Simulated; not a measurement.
# InAs (model cell, started as layered BN type): following an unstable mode, part 3 of 3

Aim: this structure of InAs (model cell, started as layered BN type) is to be tested for unstable modes, and one is followed downhill.

DFT r2SCAN, scalar-relativistic, plane waves, PAW; PAW set soft_1.

So far. Step 5 (Energy along the mode, all amplitudes (two of the runs …): The lowest of the steps tried is at 0.14 Å, 17.8 meV/atom below the parent; the bottom of the well need not coincide with a step. Step 7 (The new phase in its own primitive cell): The largest force component left is 0.14 meV/Å and the pressure is 0.000 GPa, within the tolerances set. The cell now holds 30.04 Å³/atom. The relaxed cell has a = 7.453, c = 4.326 Å (conventional setting).

The structure was built from a prototype and need not be the compound's stable phase.

**8. Modes of the new phase, k-mesh 4×4×8**

A relaxed structure may still be a saddle point, so its zone-centre modes are computed. No field response is asked.

input.yaml

```yaml
crystal:
  lattice:
    - [7.4526062194, 0.0, 0.0]
    - [0.0, 7.4526062194, 0.0]
    - [0.0, 0.0, 4.326262756]
  atoms:
    - { symbol: In, position: [0.3225406546, 0.6774593454, 0.5] }
    - { symbol: In, position: [0.1774593454, 0.1774593454, 0.0] }
    - { symbol: In, position: [0.8225406546, 0.8225406546, 0.0] }
    - { symbol: In, position: [0.6774593454, 0.3225406546, 0.5] }
    - { symbol: As, position: [0.1812682111, 0.8187317889, 0.0] }
    - { symbol: As, position: [0.3187317889, 0.3187317889, 0.5] }
    - { symbol: As, position: [0.6812682111, 0.6812682111, 0.5] }
    - { symbol: As, position: [0.8187317889, 0.1812682111, 0.0] }
kpoints:
  mp_grid: { grid: [4, 4, 8] }
hamiltonian:
  xc: r2scan
  pseudopotentials: { kind: paw, paw: { folder: soft_1 } }
scf:
  occupations: { method: methfessel_paxton, width: 0.2 }
output:
  eigenvalues: true
phonons:
  method: dfpt
```

Run with:

```console
> dft run input.yaml --threads 4 --pin off --max-ram 10240MiB --backend cpu --events-out ev --progress --plain --runs-dir out
```

Numbers of over 12 decimals in the logs are rounded to 6 here.

What it wrote:

```text
[...]
Crystal: 8 atoms, lattice volume = 240.286 Å³
Basis set: ecut = 500 eV, 6111 PW (Γ), exchange–correlation on 300×300×160 points (125 copies of the dense FFT grid, shifted against one another)
Bands: 68, of which v1, the nominal top of the filled ones, is band 56 counted from 1 (55 counted from 0)
Symmetry: 16 space group operations
k-points: 68 of 128 (irreducible under 1 space group operation, time reversal used)
[...]
SCF iter  11: F=-41908.437319 eV  HF=-41908.437319 eV  |F-HF|=7.28e-12  |Δ(HF+E_count)|=  1.31e-10  S|Δr|=    0.00e0  Δρ=5.20e-8  dr2=8.01e-12  dr2_τ=2.32e-13  ethr=1.00e-12  ⟨swp⟩=5.2  Hψ=20698  notcnv=0
SCF 1 converged in 11 iterations: F = -41908.437319 eV  dr2 = 8.01e-12
[...]
DFPT response loops at Γ: preconditioner auto → none (partly filled bands, converged f_vac=0.152); β = 0.50; Broyden in place of MSR1
SCF converged after 11 iterations
[...]
Free energy (F): -41908.437319 eV
[...]
Internal energy: -41908.440766 eV  (E = F + TS)
E sigma→0 (E₀):  -41908.438181 eV
Entropy (-TS):   0.003447 eV (0.431 meV/atom)
Fermi energy:    6.444220 eV
[...]
--- Band table (eV; the first three rows and the last of 68) ---
  k-point 0: bands = [... 52 lower, 6.1742, 6.3199, 6.3914, 6.3914, 6.6036, 8.0410, 8.1422, 8.1422, ... 8 higher]
  k-point 1: bands = [... 52 lower, 4.9873, 6.0541, 6.2633, 6.2633, 7.8060, 8.6816, 8.6816, 8.8625, ... 8 higher]
  k-point 2: bands = [... 52 lower, 4.2399, 5.6862, 5.8649, 5.8649, 8.6756, 9.1227, 9.3550, 9.3550, ... 8 higher]
  k-point 67: bands = [... 52 lower, 5.0065, 5.0065, 5.0427, 5.0427, 7.6156, 7.6156, 8.9811, 8.9811, ... 8 higher]
[...]
k mesh reduced under 1 symmetry operation, with k and −k counted as one. Each operation leaves every solved perturbation unchanged. A smaller set is not considered because the functional reads the kinetic-energy density
  ASR residual: 2.097e-4 → 0.000e0 eV/Å²; symmetrization residual: 2.144e-4 eV/Å²
  ASR residual per site (eV/Å²): 1.28e-4 1.28e-4 1.28e-4 1.28e-4 2.10e-4 2.10e-4 2.10e-4 2.10e-4
  Γ frequencies (cm⁻¹): 0.00 0.00 0.00 12.28 39.67 39.67 56.60 59.49 83.86 124.73 124.73 164.98 168.18 184.82 184.82 187.92 211.40 211.75 211.75 214.23 214.23 217.04 224.38 233.80
  non-analytic LO–TO correction: not included (Born effective charges unavailable; polar crystals: no LO–TO splitting at Γ)
```

Run time: 8 min. Hardware: 4 threads of Intel Xeon Platinum 8375C at 2.90GHz (Ice Lake), shared host; peak memory 7.1 GiB; 32 min of CPU time.

Numbers from this step:

* sum-rule residual before enforcement: 2.10e-4 eV/Å²
* point group: 4/mmm
* highest optical mode at the zone centre (no LO-TO term): 233.8 cm⁻¹
* lowest optical zone-centre mode: 12.28 cm⁻¹

Patterns of degenerate modes are one choice out of their space. The modes at Γ (shares of kinetic energy by element, %):

| mode | frequency (cm⁻¹) | symmetry | In % | As % |
| --- | --- | --- | --- | --- |
| 1 | 0.0 | acoustic | 61 | 39 |
| 2 | 0.0 | acoustic | 61 | 39 |
| 3 | 0.0 | acoustic | 61 | 39 |
| 4 | 12.3 | B1g | 61 | 39 |
| 5 | 39.7 | Eg | 64 | 36 |
| 6 | 39.7 | Eg | 64 | 36 |
| 7 | 56.6 | B1u | 71 | 29 |
| 8 | 59.5 | A2g | 81 | 19 |
| 9 | 83.9 | A1g | 69 | 31 |
| 10 | 124.7 | Eu | 70 | 30 |
| 11 | 124.7 | Eu | 70 | 30 |
| 12 | 165.0 | B1g | 39 | 61 |
| 13 | 168.2 | B2g | 100 | 0 |
| 14 | 184.8 | Eu | 40 | 60 |
| 15 | 184.8 | Eu | 40 | 60 |
| 16 | 187.9 | A2g | 19 | 81 |
| 17 | 211.4 | B2g | 0 | 100 |
| 18 | 211.8 | Eu | 30 | 70 |
| 19 | 211.8 | Eu | 30 | 70 |
| 20 | 214.2 | Eg | 36 | 64 |
| 21 | 214.2 | Eg | 36 | 64 |
| 22 | 217.0 | B1u | 29 | 71 |
| 23 | 224.4 | A2u | 39 | 61 |
| 24 | 233.8 | A1g | 31 | 69 |

Displacements in mode 4 (12.3 cm⁻¹), the largest set to 1:
```
In1  1.00  1.00  0.00
In2 -1.00  1.00  0.00
In3  1.00 -1.00  0.00
In4 -1.00 -1.00  0.00
As5  0.99  0.99  0.00
As6 -0.99  0.99  0.00
As7  0.99 -0.99  0.00
As8 -0.99 -0.99  0.00
```

Displacements in mode 16 (187.9 cm⁻¹), the largest set to 1:
```
In1  0.39  0.39  0.00
In2  0.39 -0.39  0.00
In3 -0.39  0.39  0.00
In4 -0.39 -0.39  0.00
As5  1.00  1.00  0.00
As6  1.00 -1.00  0.00
As7 -1.00  1.00  0.00
As8 -1.00 -1.00  0.00
```

Before it was imposed, the acoustic sum rule was missed by 2.1e-4 eV/Å². Small misses are needed for a sound result but don't prove that mesh and cutoff are converged. The lowest optical mode is real, 12.3 cm⁻¹.

**9. The phases reached**

The phases reached along the modes that were followed are set side by side.

Energies are those of the first relaxation, on the mesh of the frozen mode; space group, volume and gap are those of the last relaxation. Phases, by row:

```
            mode frozen in  space group  energy from parent (meV/atom)  volume (Å³/atom)  gap on mesh (eV)  lowest zone-centre optical mode (cm⁻¹)  largest shift (Å)
                    parent     P6_3/mmc                              0             27.55                 0                                       –                  –
  q = (0, 0, 0), 121i cm⁻¹       P6_3mc                         -262.4             28.49             0.134                                      42              0.445
q = (0, -0.5, 0), 95i cm⁻¹     P4_2/mnm                         -200.6             30.04             0.212                                    12.3              0.547
```

**10. Outcome**

```json
{
 "unstable mode of the parent": "q = (0, -0.5, 0), 95i cm⁻¹",
 "depth at the lowest point sampled": "17.8 meV/atom",
 "largest atomic shift at that point": "0.14 Å",
 "space group reached (within 0.01 Å)": "P4_2/mnm",
 "energy gained over the parent (first relaxation, on the mesh of the frozen mode)": "201 meV/atom",
 "volume per atom, phase reached": "30.0 Å³",
 "gap on the k-mesh, phase reached": "0.212 eV",
 "lowest optical zone-centre mode, phase reached": "12.3 cm⁻¹",
 "highest optical mode at the zone centre (no LO-TO term), phase reached": "234 cm⁻¹"
}
```

**Reading.** Along this mode the structure falls into P4_2/mnm, 201 meV/atom below the parent. At the parent's cell the well is 17.84 meV/atom deep on the steps tried, with its lowest point at a shift of 0.14 Å. Relaxing atoms and cell changes the gain by +182.73 meV/atom against the lowest step (energies at zero smearing). Most of the total comes from this relaxation. The new phase has no imaginary mode at the zone centre of its cell; other wavevectors were not checked. Of the 2 patterns followed to their end from this parent, this one ends 61.8 meV/atom above the lowest, P6_3mc. Each path keeps the symmetry of its pattern, so a lower phase may lie along a pattern not tried. The q mesh is too sparse to interpolate, so only the solved wavevectors are given. With no gap, or one that is small against the smearing, the frequencies hang on the k mesh and the smearing, most of all near Kohn anomalies. An optical mode within 15 cm⁻¹ of zero is at the mercy of small errors in the force constants, and even its sign is uncertain. A phonon run warned that its eigensolver left some bands unconverged in a pass. The starting cell was built on a prototype and not taken from a measurement, so the phase need not exist.

[Logs are printed without paths, hosts, clocks, repeated set-up lines and the standing remarks that a program may print on its own settings, such as how far it seeks lower states.]

[Hosts, paths, dates, database ids (printed as entryN), source tags and the programs' standing remarks are cut or masked in the printed files.]
